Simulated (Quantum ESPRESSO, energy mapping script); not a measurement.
**MnCl2 monolayer: exchange couplings from total energies**

Aim: the exchange couplings of MnCl2 monolayer from the energies of a few collinear orders, and the ordering temperature that they give.

Method: PBE with U = 4.4 eV on Mn d, ortho-atomic projectors; plane waves, U on orthogonalised atomic orbitals unless named otherwise, collinear spin, no spin–orbit coupling, in Quantum ESPRESSO 7.5.

## Step 1: Starting point

The cell holds 3 atoms: 1 Mn and 2 Cl. Cell: a = 3.686 Å, b = 3.686 Å, c = 17.912 Å, α = 90.0°, β = 90.0°, γ = 120.0°. It derives from MnCl2. one layer cut from the bulk crystal, unrelaxed, 15 A of vacuum. Vacuum lies along c.

The U corrects the self-interaction that lets semilocal functionals spread d and f electrons too far. Its value here is typed, not computed. These runs use Quantum ESPRESSO.

## Step 2: A first run with parallel moments

One run in the crystal's own cell, under PBE with U = 3.2 eV on Mn d, ortho-atomic projectors, Quantum ESPRESSO with GBRV potentials, shows which elements keep a moment. Transition or f elements with 0.3 μB or more enter the spin model; moments induced on other atoms do not.

The input, pw.in:

```
&control
  calculation = 'scf'
  prefix = 'pw'
  outdir = './tmp/'
  pseudo_dir = './pseudo/'
  verbosity = 'low'
/
&system
  ibrav = 0
  nat = 3
  ntyp = 2
  ecutwfc = 45
  ecutrho = 360
  nbnd = 25
  occupations = 'smearing'
  smearing = 'fd'
  degauss = 0.00367493
  nspin = 2
  starting_magnetization(1) = 0.3000
/
&electrons
  conv_thr = 7.5e-09
  electron_maxstep = 120
  mixing_beta = 0.3
  mixing_mode = 'plain'
/
ATOMIC_SPECIES
  Mn 54.9380 Mn.upf
  Cl 35.4500 Cl.upf
CELL_PARAMETERS angstrom
  3.68600021 0.00000000 0.00000000
  -1.84300010 3.19216982 0.00000000
  0.00000000 0.00000000 17.91166700
ATOMIC_POSITIONS crystal
  Mn 0.00000000 0.00000000 0.50000000
  Cl 0.66666667 0.33333333 0.58127800
  Cl 0.33333333 0.66666667 0.41872200
K_POINTS automatic
  7 7 1 0 0 0
HUBBARD {ortho-atomic}
U Mn-3d 3.2
```

The run is started by

```
OMP_NUM_THREADS=1 mpirun -n 4 pw.x -nk 4 -in pw.in > pw.out
```

Log:

```text
Program PWSCF v.7.5 starts
[...]
unit-cell volume          =    1422.2435 (a.u.)^3
     number of atoms/cell      =            3
[...]
number of electrons       =        29.00
     number of Kohn-Sham states=           25
     kinetic-energy cutoff     =      45.0000  Ry
     charge density cutoff     =     360.0000  Ry
     scf convergence threshold =      7.5E-09
[...]
Exchange-correlation=  SLA  PW   PBX  PBC
[...]
Hubbard projectors: ortho-atomic
     Hubbard parameters of DFT+U (Dudarev formulation) in eV:
[...]
atomic species   magnetization
[...]
12 Sym. Ops., with inversion, found
[...]
number of k points=     8  Fermi-Dirac smearing, width (Ry)=  0.0037
[...]
Number of occupied Hubbard levels =    5.0000
     Atomic wfc used for Hubbard projectors are orthogonalized
[...]
iteration #  1     ecut=    45.00 Ry     beta= 0.30
[...]
Number of occupied Hubbard levels =    5.1188
[...]
total energy              =    -277.95664459 Ry
     estimated scf accuracy    <       0.20291691 Ry
     total magnetization       =     5.00 Bohr mag/cell
     absolute magnetization    =     5.00 Bohr mag/cell
     iteration #  2     ecut=    45.00 Ry     beta= 0.30
[...]
total energy              =    -277.99048158 Ry
     estimated scf accuracy    <       0.02357747 Ry
     total magnetization       =     5.00 Bohr mag/cell
     absolute magnetization    =     5.00 Bohr mag/cell
     iteration #  3     ecut=    45.00 Ry     beta= 0.30
[...]
total energy              =    -277.99710125 Ry
     estimated scf accuracy    <       0.00840358 Ry
     total magnetization       =     5.00 Bohr mag/cell
     absolute magnetization    =     5.00 Bohr mag/cell
[...]
total energy              =    -277.99901722 Ry
[...]
iteration # 10     ecut=    45.00 Ry     beta= 0.30
[...]
total energy              =    -277.99901739 Ry
     estimated scf accuracy    <       0.00000002 Ry
     total magnetization       =     5.00 Bohr mag/cell
     absolute magnetization    =     5.00 Bohr mag/cell
     iteration # 11     ecut=    45.00 Ry     beta= 0.30
[...]
Magnetic moment per site  (integrated on atomic sphere of radius R)
     atom   1 (R=0.289)  charge= 13.0623  magn=  4.5077
     atom   2 (R=0.289)  charge=  5.6959  magn=  0.0695
     atom   3 (R=0.289)  charge=  5.6959  magn=  0.0695
     End of self-consistent calculation
     =================== HUBBARD OCCUPATIONS ===================
     ------------------------ ATOM    1 ------------------------
     Tr[ns(  1)] (up, down, total) =   4.98779  0.24325  5.23105
     Atomic magnetic moment for atom   1 =   4.74454
     SPIN  1
     eigenvalues:
       0.997  0.997  0.998  0.998  0.998
     eigenvectors (columns):
       0.000  0.000 -0.000  0.000  1.000
       0.066 -0.803  0.486 -0.339  0.000
[...]
occupation matrix ns (before diag.):
[...]
SPIN  2
     eigenvalues:
[...]
eigenvectors (columns):
[...]
occupation matrix ns (before diag.):
[...]
0.000 -0.000 -0.036  0.046 -0.000
      -0.000 -0.036  0.000 -0.000  0.046
     Number of occupied Hubbard levels =    5.2310
 ------ SPIN UP ------------
          k = 0.0000 0.0000 0.0000 (  7255 PWs)   bands (ev):
   -84.2588 -52.9876 -52.9876 -52.9873 -17.9977 -17.4450  -8.1114  -7.7994
    -7.7994  -6.8160  -6.8160  -5.9009  -5.0759  -4.6945  -4.6945  -3.5603
    -3.5603   0.7391   2.3684   3.1970   3.3723   4.3015   5.3110   5.7415
     5.7415
          k = 0.0000 0.1650 0.0000 (  7279 PWs)   bands (ev):
[...]
6.0461
          k = 0.0000 0.3299 0.0000 (  7263 PWs)   bands (ev):
[...]
6.3168
[...]
------ SPIN DOWN ----------
[...]
k = 0.1429 0.5774 0.0000 (  7206 PWs)   bands (ev):
[...]
7.1064
          k = 0.2857 0.4949 0.0000 (  7240 PWs)   bands (ev):
[...]
-6.3662  -5.8115  -5.4517  -5.2482   0.7712   0.8146   1.0192   1.2736
     1.3886   3.7889   5.0206   5.0910   6.2438   6.5477   6.7165   6.8562
     7.2146
     the Fermi energy is    -0.9548 ev
!    total energy              =    -277.99901742 Ry
     estimated scf accuracy    <          1.3E-09 Ry
     smearing contrib. (-TS)   =      -0.00000000 Ry
     internal energy E=F+TS    =    -277.99901742 Ry
     The total energy is F=E-TS. E is the sum of the following terms:
     one-electron contribution =   -1022.21484649 Ry
     hartree contribution      =     511.33879997 Ry
     xc contribution           =     -45.63779819 Ry
     ewald contribution        =     278.48697573 Ry
     Hubbard energy            =       0.02785155 Ry
     total magnetization       =     5.00 Bohr mag/cell
     absolute magnetization    =     5.00 Bohr mag/cell
     convergence has been achieved in  11 iterations
=------------------------------------------------------------------------------=
   JOB DONE.
=------------------------------------------------------------------------------=
```

The job ended after 28 s (4 MPI ranks of Arm Neoverse V1, shared host; peak memory 1.2 GiB; 1.8 min of CPU time).

Spin moment in the sphere by atom:

| atom | spin moment in the sphere (μB) |
| --- | --- |
| Mn1 | 4.51 |
| Cl2 | 0.07 |
| Cl3 | 0.07 |

The run ends ferromagnetic; Mn carries the moments.

## Step 3: Run 1 (parallel; cell A, 6 atoms)

The parallel order is the zero of energy for this cell and mesh.

The potential files are GBRV's for PBE; pw.x takes the functional from them.

The input, pw.in:

```
&control
  calculation = 'scf'
  prefix = 'pw'
  outdir = './tmp/'
  pseudo_dir = './pseudo/'
  verbosity = 'low'
/
&system
  ibrav = 0
  nat = 6
  ntyp = 2
  ecutwfc = 45
  ecutrho = 360
  nbnd = 46
  occupations = 'smearing'
  smearing = 'fd'
  degauss = 0.00367493
  nspin = 2
  starting_magnetization(1) = 0.3000
/
&electrons
  conv_thr = 1.5e-08
  electron_maxstep = 120
  mixing_beta = 0.3
  mixing_mode = 'plain'
/
ATOMIC_SPECIES
  Mn 54.9380 Mn.upf
  Cl 35.4500 Cl.upf
CELL_PARAMETERS angstrom
  3.68600021 0.00000000 0.00000000
  -3.68600021 6.38433964 0.00000000
  0.00000000 0.00000000 17.91166700
ATOMIC_POSITIONS crystal
  Mn 0.00000000 0.00000000 0.50000000
  Mn 0.00000000 0.50000000 0.50000000
  Cl 0.66666667 0.16666667 0.58127800
  Cl 0.66666667 0.66666667 0.58127800
  Cl 0.33333333 0.33333333 0.41872200
  Cl 0.33333333 0.83333333 0.41872200
K_POINTS automatic
  8 4 1 0 0 0
HUBBARD {ortho-atomic}
U Mn-3d 4.4
```

Log:

```text
[banner, memory and clock lines left out]
Program PWSCF v.7.5 starts
[...]
unit-cell volume          =    2844.4870 (a.u.)^3
     number of atoms/cell      =            6
[...]
number of electrons       =        58.00
     number of Kohn-Sham states=           46
     kinetic-energy cutoff     =      45.0000  Ry
     charge density cutoff     =     360.0000  Ry
     scf convergence threshold =      1.5E-08
[...]
Exchange-correlation=  SLA  PW   PBX  PBC
[...]
Hubbard projectors: ortho-atomic
     Hubbard parameters of DFT+U (Dudarev formulation) in eV:
[...]
atomic species   magnetization
[...]
4 Sym. Ops., with inversion, found
[...]
number of k points=    13  Fermi-Dirac smearing, width (Ry)=  0.0037
[...]
Number of occupied Hubbard levels =   10.0000
     Atomic wfc used for Hubbard projectors are orthogonalized
[...]
iteration #  1     ecut=    45.00 Ry     beta= 0.30
[...]
Number of occupied Hubbard levels =   10.2175
[...]
total energy              =    -555.89734084 Ry
     estimated scf accuracy    <       0.40521150 Ry
     total magnetization       =    10.00 Bohr mag/cell
     absolute magnetization    =    10.00 Bohr mag/cell
     iteration #  2     ecut=    45.00 Ry     beta= 0.30
[...]
total energy              =    -555.96004197 Ry
     estimated scf accuracy    <       0.05129014 Ry
     total magnetization       =    10.00 Bohr mag/cell
     absolute magnetization    =    10.00 Bohr mag/cell
     iteration #  3     ecut=    45.00 Ry     beta= 0.30
[...]
total energy              =    -555.97436239 Ry
     estimated scf accuracy    <       0.01714692 Ry
     total magnetization       =    10.00 Bohr mag/cell
     absolute magnetization    =    10.00 Bohr mag/cell
     iteration #  4     ecut=    45.00 Ry     beta= 0.30
[...]
total energy              =    -555.97777494 Ry
     estimated scf accuracy    <       0.00305858 Ry
     total magnetization       =    10.00 Bohr mag/cell
     absolute magnetization    =    10.00 Bohr mag/cell
     iteration #  5     ecut=    45.00 Ry     beta= 0.30
[...]
total energy              =    -555.97815868 Ry
     estimated scf accuracy    <       0.00026410 Ry
     total magnetization       =    10.00 Bohr mag/cell
     absolute magnetization    =    10.00 Bohr mag/cell
     iteration #  6     ecut=    45.00 Ry     beta= 0.30
[...]
total energy              =    -555.97825167 Ry
     estimated scf accuracy    <       0.00004420 Ry
     total magnetization       =    10.00 Bohr mag/cell
     absolute magnetization    =    10.00 Bohr mag/cell
     iteration #  7     ecut=    45.00 Ry     beta= 0.30
[...]
total energy              =    -555.97826469 Ry
     estimated scf accuracy    <       0.00000243 Ry
     total magnetization       =    10.00 Bohr mag/cell
     absolute magnetization    =    10.00 Bohr mag/cell
     iteration #  8     ecut=    45.00 Ry     beta= 0.30
[...]
total energy              =    -555.97826651 Ry
     estimated scf accuracy    <       0.00000202 Ry
     total magnetization       =    10.00 Bohr mag/cell
     absolute magnetization    =    10.00 Bohr mag/cell
     iteration #  9     ecut=    45.00 Ry     beta= 0.30
[...]
total energy              =    -555.97826755 Ry
     estimated scf accuracy    <       0.00000160 Ry
     total magnetization       =    10.00 Bohr mag/cell
     absolute magnetization    =    10.00 Bohr mag/cell
     iteration # 10     ecut=    45.00 Ry     beta= 0.30
[...]
total energy              =    -555.97826773 Ry
     estimated scf accuracy    <       0.00000016 Ry
     total magnetization       =    10.00 Bohr mag/cell
     absolute magnetization    =    10.00 Bohr mag/cell
     iteration # 11     ecut=    45.00 Ry     beta= 0.30
[...]
Magnetic moment per site  (integrated on atomic sphere of radius R)
     atom   1 (R=0.289)  charge= 13.0520  magn=  4.5348
     atom   2 (R=0.289)  charge= 13.0520  magn=  4.5348
     atom   3 (R=0.289)  charge=  5.7002  magn=  0.0565
     atom   4 (R=0.289)  charge=  5.7002  magn=  0.0565
     atom   5 (R=0.289)  charge=  5.7002  magn=  0.0565
     atom   6 (R=0.289)  charge=  5.7002  magn=  0.0565
     End of self-consistent calculation
     =================== HUBBARD OCCUPATIONS ===================
     ------------------------ ATOM    1 ------------------------
     Tr[ns(  1)] (up, down, total) =   4.98917  0.21591  5.20508
     Atomic magnetic moment for atom   1 =   4.77326
     SPIN  1
     eigenvalues:
       0.997  0.997  0.998  0.998  0.998
     eigenvectors (columns):
      -0.000  0.000  0.000 -0.000 -1.000
       0.000  0.813 -0.000  0.582 -0.000
       0.813 -0.000 -0.582 -0.000 -0.000
      -0.582  0.000 -0.813 -0.000 -0.000
      -0.000 -0.582 -0.000  0.813 -0.000
     occupation matrix ns (before diag.):
       0.998 -0.000  0.000  0.000  0.000
      -0.000  0.998 -0.000  0.000  0.001
       0.000 -0.000  0.998  0.001  0.000
       0.000  0.000  0.001  0.998 -0.000
[...]
SPIN  2
     eigenvalues:
[...]
eigenvectors (columns):
[...]
occupation matrix ns (before diag.):
[...]
------------------------ ATOM    2 ------------------------
     Tr[ns(  2)] (up, down, total) =   4.98917  0.21591  5.20508
     Atomic magnetic moment for atom   2 =   4.77326
     SPIN  1
     eigenvalues:
[...]
eigenvectors (columns):
[...]
occupation matrix ns (before diag.):
[...]
SPIN  2
     eigenvalues:
[...]
eigenvectors (columns):
[...]
occupation matrix ns (before diag.):
       0.016 -0.000 -0.000  0.000  0.000
      -0.000  0.059 -0.000  0.000 -0.032
      -0.000 -0.000  0.059 -0.032  0.000
       0.000  0.000 -0.032  0.041 -0.000
       0.000 -0.032  0.000 -0.000  0.041
     Number of occupied Hubbard levels =   10.4102
 ------ SPIN UP ------------
          k = 0.0000 0.0000 0.0000 ( 14503 PWs)   bands (ev):
   -84.4001 -84.3998 -53.1321 -53.1279 -53.1265 -53.1265 -53.1253 -53.1246
   -17.9894 -17.4313 -17.3971 -17.3582  -8.6399  -8.4946  -8.3664  -8.3664
    -8.2217  -8.0034  -7.5324  -7.5324  -7.3672  -7.2963  -7.0657  -6.5146
    -6.2385  -5.6532  -5.5836  -5.0650  -4.6858  -4.6858  -3.9996  -3.8422
    -3.7079  -3.7079   0.7191   1.7579   2.3507   3.0112   3.2044   3.3775
     4.3078   5.0713   5.2543   5.3182   5.7087   5.7087
          k = 0.0000 0.1443 0.0000 ( 14540 PWs)   bands (ev):
   -84.4000 -84.3999 -53.1313 -53.1277 -53.1273 -53.1267 -53.1252 -53.1247
   -17.9136 -17.5074 -17.4153 -17.3516  -8.4799  -8.4042  -8.3554  -8.3148
    -8.2082  -8.0721  -7.6755  -7.5993  -7.5575  -7.4086  -6.7633  -6.3709
    -6.3239  -5.4867  -5.3960  -4.9998  -4.9481  -4.7621  -4.1162  -4.0791
    -3.8463  -3.7660   1.1829   1.9394   2.8935   3.0792   3.3998   3.6106
     4.3707   4.8806   4.9508   5.2455   5.5075   5.5673
          k = 0.0000-0.2887 0.0000 ( 14538 PWs)   bands (ev):
[...]
4.2673   4.2673   4.7190   4.7190   5.3160   5.3160
          k = 0.1250 0.0722 0.0000 ( 14500 PWs)   bands (ev):
[...]
4.3707   5.0429   5.2455   5.4231   5.5074   5.6842
          k = 0.1250 0.2165 0.0000 ( 14551 PWs)   bands (ev):
[...]
4.3449   4.3955   4.7885   5.1982   5.2658   5.5242
          k = 0.2500 0.1443 0.0000 ( 14508 PWs)   bands (ev):
[...]
4.3498   4.7190   5.3160   5.5549   5.8382   5.9513
          k = 0.2500 0.2887 0.0000 ( 14516 PWs)   bands (ev):
[...]
4.7884   4.7884   5.2659   5.2659   5.6422   5.6424
          k = 0.2500 0.0000 0.0000 ( 14523 PWs)   bands (ev):
[...]
4.3449   4.6592   5.1982   5.5242   6.0280   6.0875
          k = 0.3750 0.2165 0.0000 ( 14474 PWs)   bands (ev):
[...]
5.0429   5.4231   5.5672   5.6842   5.8268   6.0595
          k = 0.3750-0.0722 0.0000 ( 14488 PWs)   bands (ev):
[...]
4.7884   5.2657   5.6406   5.6810   6.0279   6.0873
          k =-0.5000-0.2887 0.0000 ( 14496 PWs)   bands (ev):
[...]
k =-0.5000-0.1443 0.0000 ( 14434 PWs)   bands (ev):
[...]
k =-0.5000-0.5774 0.0000 ( 14478 PWs)   bands (ev):
[...]
------ SPIN DOWN ----------
          k = 0.0000 0.0000 0.0000 ( 14503 PWs)   bands (ev):
[...]
k = 0.0000 0.1443 0.0000 ( 14540 PWs)   bands (ev):
[...]
k = 0.0000-0.2887 0.0000 ( 14538 PWs)   bands (ev):
[...]
k = 0.1250 0.0722 0.0000 ( 14500 PWs)   bands (ev):
[...]
k = 0.1250 0.2165 0.0000 ( 14551 PWs)   bands (ev):
[...]
k = 0.2500 0.1443 0.0000 ( 14508 PWs)   bands (ev):
[...]
k = 0.2500 0.2887 0.0000 ( 14516 PWs)   bands (ev):
[...]
k = 0.2500 0.0000 0.0000 ( 14523 PWs)   bands (ev):
[...]
k = 0.3750 0.2165 0.0000 ( 14474 PWs)   bands (ev):
[...]
5.5727   5.8413   5.8944   6.3262   6.3363   6.4631
          k = 0.3750-0.0722 0.0000 ( 14488 PWs)   bands (ev):
[...]
5.4126   5.6247   6.1551   6.2475   6.4519   6.5408
          k =-0.5000-0.2887 0.0000 ( 14496 PWs)   bands (ev):
[...]
5.9013   5.9013   6.6731   6.6732   6.8869   6.8869
          k =-0.5000-0.1443 0.0000 ( 14434 PWs)   bands (ev):
[...]
5.8413   5.8413   6.3262   6.3262   6.4634   6.4635
          k =-0.5000-0.5774 0.0000 ( 14478 PWs)   bands (ev):
   -79.1438 -79.1438 -47.9933 -47.9933 -47.9902 -47.9902 -47.9790 -47.9790
   -17.2994 -17.2994 -17.1481 -17.1481  -7.0375  -7.0375  -6.6243  -6.6243
    -6.1470  -6.1470  -5.6151  -5.6151  -5.5178  -5.5178  -5.1337  -5.1337
     1.1774   1.1774   1.1774   1.1774   1.4527   1.4527   1.7268   1.7268
     1.8011   1.8011   3.7059   3.7059   4.8265   4.8265   4.8703   4.8703
     5.7449   5.7449   6.3776   6.3777   6.4934   6.6379
     the Fermi energy is    -1.2650 ev
!    total energy              =    -555.97826782 Ry
     estimated scf accuracy    <          5.3E-09 Ry
     smearing contrib. (-TS)   =       0.00000000 Ry
     internal energy E=F+TS    =    -555.97826782 Ry
     The total energy is F=E-TS. E is the sum of the following terms:
     one-electron contribution =   -2044.17945455 Ry
     hartree contribution      =    1022.44201643 Ry
     xc contribution           =     -91.28332604 Ry
     ewald contribution        =     556.97395147 Ry
     Hubbard energy            =       0.06854488 Ry
     total magnetization       =    10.00 Bohr mag/cell
     absolute magnetization    =    10.00 Bohr mag/cell
     convergence has been achieved in  11 iterations
```

It took 2.3 min on 4 MPI ranks; peak memory 2.4 GiB; 9.4 min of CPU time.

Spin moment in the sphere by atom:

| atom | spin moment in the sphere (μB) |
| --- | --- |
| Mn1 | 4.53 |
| Mn2 | 4.53 |
| Cl3 | 0.06 |
| Cl4 | 0.06 |
| Cl5 | 0.06 |
| Cl6 | 0.06 |

The run ends ferromagnetic.

(Part 1 of 3 ends here.)

[Logs and program files are shortened in this print: banners, set-up blocks, solver, clock and traceback lines can be left out without a mark of their own.]

[Logs are printed without paths, hosts, clocks, repeated set-up lines and the standing remarks that a program may print on its own settings, such as how far it seeks lower states.]

[Hosts, paths, dates, database ids (printed as entryN), source tags and the programs' standing remarks are cut or masked in the printed files.]

[Where a cell is said to come from a database of computed structures, the database is the Materials Project.]
